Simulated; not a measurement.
# Simulated STM of Rh(110)-(1x3)-N, longbridge site, part 3 of 4

What would an STM show on Rh(110)-(1x3)-N, longbridge site at several biases?

Plane-wave DFT, PBE-D3(BJ), built-in PAW (the session's first sound run).

So far, work function, upper face (eV): step 2 (relaxation) 5.12.

## (3) Band densities for the images (continued)

Level of this step: plane-wave DFT, PBE-D3(BJ), built-in PAW; Tersoff-Hamann images.

Band density in the ca plane at fractional y = 0.000, with atoms of Rh and N within 0.2 Å of it.

Ten steps, logarithmic in the rise over the least value, from '0' (0.00 Å⁻³) to '9' (0.71 Å⁻³), each cell a mean:
```
01236899841467764224557642100000000000000000
00135676520246642111234421000000000000000000
00012332111122211111112110000000000000000000
00011111122110011211111100000000000000000000
00011211111110111111111110000000000000000000
00123444210123321112344321000000000000000000
00136888631257752137877531000000000000000000
00136899731368863147997531000000000000000000
00136899731368863148998531000000000000000000
00135666520246542025666421000000000000000000
00112332111112221111223210000000000000000000
00011111122110011211111100000000000000000000
00011211111111111111111100000000000000000000
00123443211124321111122211000000000000000000
00135888631256742113346531000000000000000000
01246899841478864235668742100000000000000000
01247999731357754236988642000000000000000000
01235667520135531025865421000000000000000000
00123332111111111102322232100000000000000000
00111111111210012210025564210000000000000000
00112211111110011110124454200000000000000000
00124444211123211013543221100000000000000000
01246788621246642126976531000000000000000000
01247999741468864236888742100000000000000000
```
Columns run along c (16.0 Å, from fractional 0.27 to 0.95 of the cell), rows up along a (11.4 Å). Atoms in or near the plane, at fractional coordinates: Rh at (0.36, 0.00), Rh at (0.36, 0.33), Rh at (0.36, 0.67), Rh at (0.48, 0.00), Rh at (0.48, 0.34), Rh at (0.48, 0.67), Rh at (0.59, 0.02), Rh at (0.59, 0.31), Rh at (0.59, 0.67), N at (0.63, 0.17).

Band density in the ca plane at fractional y = 0.000, with atoms of Rh and N within 0.2 Å of it.

Ten steps, logarithmic in the rise over the least value, from '0' (0.0 Å⁻³) to '9' (1.3 Å⁻³), each cell a mean:
```
00246899741468853224557642100000000000000000
00124676420246642112234321000000000000000000
00012332111122221111122110000000000000000000
00001111112210012221111100000000000000000000
00011111111111111211111110000000000000000000
00123444311134331112344310000000000000000000
00135788631367752136877531000000000000000000
01246899742368853258998631000000000000000000
01246899742368863248998531000000000000000000
00135676520246642125666421000000000000000000
00112332111122221111232210000000000000000000
00011111112210012211111100000000000000000000
00011211112211111211111100000000000000000000
00123454211134431111122211000000000000000000
00135788631257752112345431000000000000000000
01246899742478864235668642100000000000000000
01246899741358753236988642100000000000000000
00135676420145531025765421000000000000000000
00122332111112211112333332100000000000000000
00011111112210012210025564200000000000000000
00011221112211112210124454200000000000000000
00123444211123321013543221100000000000000000
01235788631247642136876531000000000000000000
01246899741368864236888642100000000000000000
```
Columns run along c (16.0 Å, from fractional 0.27 to 0.95 of the cell), rows up along a (11.4 Å). Atoms in or near the plane, at fractional coordinates: Rh at (0.36, 0.00), Rh at (0.36, 0.33), Rh at (0.36, 0.67), Rh at (0.48, 0.00), Rh at (0.48, 0.34), Rh at (0.48, 0.67), Rh at (0.59, 0.02), Rh at (0.59, 0.31), Rh at (0.59, 0.67), N at (0.63, 0.17).

By hand: a state at energy E under a flat barrier decays with κ = 0.512 √(barrier in eV) Å⁻¹. For the window at +0.1 V the mean barrier is 5.13 − (+0.05) = 5.08 eV, so κ = 1.15 Å⁻¹ for states at the zone centre; the fit gives 1.27 Å⁻¹. It is larger, as for states with momentum along the surface, which decay faster.

Over the biases and setpoints the corrugation runs from 0.18 to 0.63 Å.

## (4) Another functional: hamiltonian.xc = "rpbe"

This step: plane-wave DFT, RPBE, built-in PAW; Tersoff-Hamann images, but for the change named below.

The geometry is kept and the functional is RPBE; other changes against the main runs: but for the change named below files and no dispersion term, which doesn't act on the electrons.

File input.yaml:

```yaml
crystal:
  lattice:
    - [11.4, 0.0, 0.0]
    - [0.0, 2.6870057685, 0.0]
    - [0.0, 0.0, 23.4268059139]
  atoms:
    - { symbol: Rh, position: [1.7e-09, 0.0, 0.3628322201] }
    - { symbol: Rh, position: [0.3333333317, 0.0, 0.3628322201] }
    - { symbol: Rh, position: [0.6666666667, 0.0, 0.3628322201] }
    - { symbol: Rh, position: [0.1666666667, 0.5, 0.4201811771] }
    - { symbol: Rh, position: [0.5000000017, 0.5, 0.4201811771] }
    - { symbol: Rh, position: [0.8333333317, 0.5, 0.4201811771] }
    - { symbol: Rh, position: [-0.0044385148, 0.0, 0.47633674] }
    - { symbol: Rh, position: [0.3377718481, 0.0, 0.47633674] }
    - { symbol: Rh, position: [0.6666666667, 0.0, 0.4759604573] }
    - { symbol: Rh, position: [0.1666666667, 0.5, 0.5273695995] }
    - { symbol: Rh, position: [0.4956790384, 0.5, 0.5393533854] }
    - { symbol: Rh, position: [0.837654295, 0.5, 0.5393533854] }
    - { symbol: Rh, position: [0.0214174128, 0.0, 0.5939784682] }
    - { symbol: Rh, position: [0.3119159205, 0.0, 0.5939784682] }
    - { symbol: Rh, position: [0.6666666667, 0.0, 0.5870068626] }
    - { symbol: "N", position: [0.1666666667, 0.0, 0.6270610039] }
kpoints:
  mp_grid: { grid: [6, 22, 1] }
hamiltonian:
  xc: rpbe
scf:
  occupations: { method: fermi_dirac, width: 0.05 }
  convergence: { dr2_threshold: 1.0e-09 }
  n_extra_bands: 31
efield:
  axis: 3
  dipole_correction: true
  ramp_position: 0.97
  ramp_width: 0.06
output:
  band_densities: [{ e_range: [-0.5, 0] }, { e_range: [0, 0.5] }]
  write_potential: true
  write_density: true
  volumetric_format: npy
```

Run with:

```console
$ dft run input.yaml --threads 4 --pin off --max-ram 12288MiB --backend cpu --events-out ev --progress --plain --runs-dir out
```

Numbers of over 12 decimals in the logs are rounded to 6 here.

Output:

```text
[...]
Crystal: 16 atoms, lattice volume = 717.607 Å³
Basis set: ecut = 420 eV, 14117 PW (Γ)
Bands: 161, of which v1, the nominal top of the filled ones, is band 130 counted from 1 (129 counted from 0)
Symmetry: 4 space group operations
[...]
k-points: 48 of 132
[...]
SCF iter   1: F=—  HF=-96532.111370 eV  |F-HF|=—  |Δ(HF+E_count)|=         —  Δρ=1.01e-2  dr2=2.04e0  ethr=1.77e-3  p=-0.090 e·Å  D=-2.27e-2 V/Å  ΔV_dip=0.53 eV  dr2_dipole=3.64e-1  V_vac-E_F(+/−)=4.83/4.30 eV  ⟨swp⟩=7.7  Hψ=32902  notcnv=0  defer=365
[...]
SCF iter  12: F=-96532.056682 eV  HF=-96532.056682 eV  |F-HF|=2.52e-9  |Δ(HF+E_count)|=   7.95e-9  Δρ=2.01e-7  dr2=3.51e-10  ethr=1.00e-12  p=-0.092 e·Å  D=-2.31e-2 V/Å  ΔV_dip=0.54 eV  dr2_dipole=7.69e-12  V_vac-E_F(+/−)=4.96/4.41 eV  ⟨swp⟩=17.6  Hψ=28463  notcnv=0
SCF 1 converged in 12 iterations: F = -96532.056682 eV  dr2 = 3.51e-10
[...]
SCF converged after 12 iterations
Free energy (F): -96532.056682 eV
[...]
Internal energy: -96531.821256 eV  (E = F + TS)
E sigma→0 (E₀):  -96531.938969 eV
Entropy (-TS):   -0.235426 eV (-14.714 meV/atom)
Fermi energy:    3.253545 eV
Dipole field:    D = -0.023136 V/Å  (p = -0.091753 e·Å, saw-weighted, corrected)
Work function:   Φ+ = 4.9550 eV   Φ− = 4.4130 eV
[...]
--- Band table (eV; the first three rows and the last of 48) ---
  k-point 0: bands = [... 126 lower, 2.8556, 2.8593, 2.9289, 2.9896, 3.1691, 3.2084, 3.2493, 3.4441, ... 27 higher]
  k-point 1: bands = [... 126 lower, 2.7973, 2.9371, 2.9381, 3.0022, 3.0869, 3.2436, 3.2622, 3.3626, ... 27 higher]
  k-point 2: bands = [... 126 lower, 2.7647, 2.8917, 2.9348, 3.0105, 3.0134, 3.1981, 3.2241, 3.3275, ... 27 higher]
  k-point 47: bands = [... 126 lower, 3.7672, 3.8223, 3.8253, 3.8547, 3.8630, 3.9133, 3.9390, 3.9499, ... 27 higher]
--- Band densities, each state counted as filled ---
  window                                       electrons  max residual (eV)  cut levels
  e_range: [-0.5, 0]                           13.454545             3.9e-6           0
  e_range: [0, 0.5]                            13.575758             3.6e-4           0
```

Elapsed: 3.1 min, on 4 threads of AMD EPYC 7R13 (Zen 3), shared host; peak memory 6.4 GiB; 12 min of CPU time.

This step gave:

```
energy at zero smearing        : -96531.9390 eV
work function, upper face      : 4.955 eV
work function, lower face      : 4.413 eV
dipole along the normal        : -0.09175 e·Å
decay constant at -0.5 V       : 1.272 Å⁻¹
decay constant at +0.5 V       : 1.187 Å⁻¹
step between the vacuum levels : 0.5420 eV
```

Tip height over the top atom over a1 and a2. Constant current at the density 6.162e-05 e/Å^3, sample bias -0.5 V.

Values in Å, 12 rows by 16 columns, each cell a mean:
```
2.63 2.67 2.73 2.73 2.66 2.62 2.52 2.33 2.26 2.39 2.49 2.47 2.34 2.25 2.40 2.56
2.61 2.66 2.71 2.71 2.65 2.60 2.50 2.32 2.25 2.39 2.49 2.47 2.34 2.24 2.38 2.55
2.59 2.63 2.68 2.67 2.62 2.58 2.48 2.29 2.23 2.38 2.49 2.46 2.32 2.22 2.36 2.52
2.56 2.60 2.64 2.64 2.59 2.56 2.46 2.27 2.22 2.37 2.48 2.46 2.31 2.20 2.34 2.50
2.54 2.56 2.60 2.60 2.56 2.53 2.44 2.25 2.20 2.36 2.48 2.45 2.30 2.18 2.32 2.48
2.53 2.55 2.59 2.58 2.55 2.52 2.43 2.24 2.19 2.36 2.47 2.45 2.30 2.18 2.31 2.47
2.54 2.56 2.60 2.59 2.55 2.53 2.43 2.25 2.20 2.36 2.47 2.45 2.30 2.18 2.31 2.47
2.55 2.58 2.63 2.62 2.58 2.55 2.45 2.26 2.21 2.36 2.48 2.45 2.31 2.19 2.33 2.49
2.58 2.62 2.67 2.66 2.61 2.57 2.48 2.29 2.23 2.37 2.48 2.46 2.32 2.22 2.36 2.52
2.60 2.65 2.70 2.70 2.64 2.60 2.50 2.31 2.24 2.38 2.49 2.47 2.33 2.23 2.37 2.54
2.62 2.67 2.73 2.72 2.66 2.62 2.51 2.33 2.25 2.39 2.49 2.47 2.34 2.25 2.39 2.56
2.63 2.68 2.74 2.73 2.67 2.62 2.52 2.33 2.26 2.39 2.50 2.47 2.34 2.25 2.40 2.56
```
Columns: a1 from 0 to 0.975; rows upwards: a2 from 0 to 0.944.

Tip height over the top atom over a1 and a2. Constant current at the density 7.359e-05 e/Å^3, sample bias +0.5 V.

Ten even steps from '0' (2.28 Å) to '9' (2.63 Å):
```
998899889997411356764212589
998899889997411356664212589
998888889986411356654212579
987788788986311246653102579
887777778886310245653102478
887666678886300245553101478
876666667875300135543101468
876555567875200135542001468
876555567875200135542001467
876555567875200135542001468
876666667875300135543101468
887666678886300245553101478
887777778886310245653102478
987788788986311246653102579
998888889986411356654212579
998899889997411356664212589
998899889997411356764212589
998999899997411356764212589
```
Columns: a1 from 0 to 0.975; rows upwards: a2 from 0 to 0.944.

The work function comes to 4.96 eV, -0.17 eV from the first level.

## (5) Another functional: hamiltonian.xc = "lda"

This step: plane-wave DFT, LDA, built-in PAW; Tersoff-Hamann images, but for the change named below.

The geometry is kept and the functional is LDA; other changes against the main runs: but for the change named below files and no dispersion term, which doesn't act on the electrons.

Changes to input.yaml since step 4:

```diff
@@ -25,3 +25,3 @@
 hamiltonian:
-  xc: rpbe
+  xc: lda
 scf:
```

Output:

```text
[...]
Crystal: 16 atoms, lattice volume = 717.607 Å³
Basis set: ecut = 420 eV, 14117 PW (Γ)
Bands: 161, of which v1, the nominal top of the filled ones, is band 130 counted from 1 (129 counted from 0)
Symmetry: 4 space group operations
[...]
k-points: 48 of 132
[...]
SCF iter   1: F=—  HF=-94541.004660 eV  |F-HF|=—  |Δ(HF+E_count)|=         —  Δρ=1.14e-2  dr2=2.05e0  ethr=1.77e-3  p=-0.090 e·Å  D=-2.27e-2 V/Å  ΔV_dip=0.53 eV  dr2_dipole=3.34e-1  V_vac-E_F(+/−)=5.11/4.58 eV  ⟨swp⟩=7.8  Hψ=33719  notcnv=0  defer=336
[...]
SCF iter  13: F=-94540.880517 eV  HF=-94540.880517 eV  |F-HF|=1.47e-9  |Δ(HF+E_count)|=   2.33e-9  Δρ=1.24e-7  dr2=1.64e-10  ethr=1.00e-12  p=-0.091 e·Å  D=-2.29e-2 V/Å  ΔV_dip=0.54 eV  dr2_dipole=1.30e-11  V_vac-E_F(+/−)=5.51/4.97 eV  ⟨swp⟩=18.2  Hψ=26475  notcnv=0
SCF 1 converged in 13 iterations: F = -94540.880517 eV  dr2 = 1.64e-10
[...]
SCF converged after 13 iterations
Free energy (F): -94540.880517 eV
[...]
Internal energy: -94540.642936 eV  (E = F + TS)
E sigma→0 (E₀):  -94540.761726 eV
Entropy (-TS):   -0.237580 eV (-14.849 meV/atom)
Fermi energy:    2.738709 eV
Dipole field:    D = -0.022892 V/Å  (p = -0.090785 e·Å, saw-weighted, corrected)
Work function:   Φ+ = 5.5110 eV   Φ− = 4.9747 eV
[...]
--- Band table (eV; the first three rows and the last of 48) ---
  k-point 0: bands = [... 126 lower, 2.3360, 2.3535, 2.4072, 2.4923, 2.6543, 2.7043, 2.7506, 2.9363, ... 27 higher]
  k-point 1: bands = [... 126 lower, 2.2774, 2.4170, 2.4304, 2.5028, 2.5714, 2.7357, 2.7523, 2.8392, ... 27 higher]
  k-point 2: bands = [... 126 lower, 2.2423, 2.3751, 2.4227, 2.4991, 2.5055, 2.6910, 2.7098, 2.8026, ... 27 higher]
  k-point 47: bands = [... 126 lower, 3.2611, 3.3123, 3.3195, 3.3352, 3.3494, 3.4015, 3.4242, 3.4417, ... 27 higher]
--- Band densities, each state counted as filled ---
  window                                       electrons  max residual (eV)  cut levels
  e_range: [-0.5, 0]                           13.409091             3.7e-6           0
  e_range: [0, 0.5]                            13.651515             4.7e-5           0
```

It took 3.2 min on 4 threads; peak memory 6.4 GiB; 13 min of CPU time.

This step gave:

```yaml
energy_at_zero_smearing: -94540.7617 eV
work_function_upper_face: 5.511 eV
work_function_lower_face: 4.975 eV
dipole_along_the_normal: -0.09079 e·Å
decay_constant_at_minus_0p5_v: 1.340 Å⁻¹
decay_constant_at_plus_0p5_v: 1.250 Å⁻¹
step_between_the_vacuum_levels: 0.5363 eV
```

Tip height over the top atom over a1 and a2. Constant current at the density 5.126e-05 e/Å^3, sample bias -0.5 V.

Ten even steps from '_' (2.16 Å) to '@' (2.75 Å):
```
##%%%%@@@@@@@@%%%%##**++--....::==++++++--::..::==**##
##%%%%@@@@@@@@%%%%##**++--....::==++++++--::....==++##
####%%%%@@@@%%%%####**==::....::==++++==--::__..--++##
####%%%%@@@@%%######**==::__..::==++++==--..__..--++**
**####%%%%%%%%####****==::____::==++++==--..__..--++**
**######%%%%####****++==::____::==++++==--..__..--==**
******########******++--..____::--++++==--..____::==**
******########******++--..____::--++++==--..____::==++
******######********++--..____::--==++==--..____::==++
******########******++--..____::--++++==--..____::==++
******########******++--..____::--++++==--..____::==**
**######%%%%####****++==::____::==++++==--..__..--==**
**####%%%%%%%%####****==::____::==++++==--..__..--++**
####%%%%@@@@%%######**==::__..::==++++==--..__..--++**
####%%%%@@@@%%%%####**==::....::==++++==--::__..--++##
##%%%%@@@@@@@@%%%%##**++--....::==++++++--::....==++##
##%%%%@@@@@@@@%%%%##**++--....::==++++++--::..::==**##
##%%%%@@@@@@@@%%%%##**++--....::==++++++--::..::==**##
```
Columns: a1 from 0 to 0.975; rows upwards: a2 from 0 to 0.944.

Tip height over the top atom over a1 and a2. Constant current at the density 6.498e-05 e/Å^3, sample bias +0.5 V.

Values in Å, 12 rows by 16 columns, each cell a mean:
```
2.60 2.58 2.58 2.58 2.58 2.60 2.54 2.41 2.37 2.48 2.57 2.55 2.44 2.36 2.46 2.57
2.59 2.56 2.57 2.57 2.57 2.59 2.54 2.40 2.37 2.47 2.56 2.54 2.43 2.36 2.45 2.57
2.57 2.54 2.54 2.54 2.55 2.57 2.52 2.39 2.35 2.46 2.54 2.52 2.42 2.34 2.44 2.55
2.56 2.52 2.51 2.51 2.53 2.56 2.51 2.38 2.34 2.45 2.53 2.51 2.41 2.33 2.43 2.54
2.54 2.50 2.49 2.48 2.50 2.54 2.50 2.37 2.33 2.43 2.52 2.50 2.40 2.32 2.41 2.52
2.53 2.49 2.47 2.47 2.50 2.54 2.49 2.36 2.33 2.43 2.51 2.50 2.39 2.32 2.41 2.52
2.54 2.49 2.48 2.48 2.50 2.54 2.50 2.37 2.33 2.43 2.52 2.50 2.39 2.32 2.41 2.52
2.55 2.51 2.50 2.50 2.52 2.55 2.50 2.37 2.34 2.44 2.53 2.51 2.40 2.33 2.42 2.53
2.57 2.54 2.53 2.53 2.54 2.57 2.52 2.39 2.35 2.46 2.54 2.52 2.42 2.34 2.43 2.55
2.58 2.56 2.56 2.56 2.56 2.58 2.53 2.40 2.36 2.47 2.55 2.53 2.43 2.35 2.45 2.56
2.60 2.57 2.58 2.58 2.58 2.60 2.54 2.41 2.37 2.48 2.56 2.54 2.44 2.36 2.46 2.57
2.60 2.58 2.59 2.58 2.58 2.60 2.55 2.41 2.37 2.48 2.57 2.55 2.44 2.37 2.46 2.58
```
Columns: a1 from 0 to 0.975; rows upwards: a2 from 0 to 0.944.

The work function comes to 5.51 eV, +0.38 eV from the first level.

(Continued in part 4 of 4.)

[Logs are printed without paths, hosts, clocks, repeated set-up lines and the standing remarks that a program may print on its own settings, such as how far it seeks lower states.]

[Hosts, paths, dates, database ids (printed as entryN), source tags and the programs' standing remarks are cut or masked in the printed files.]
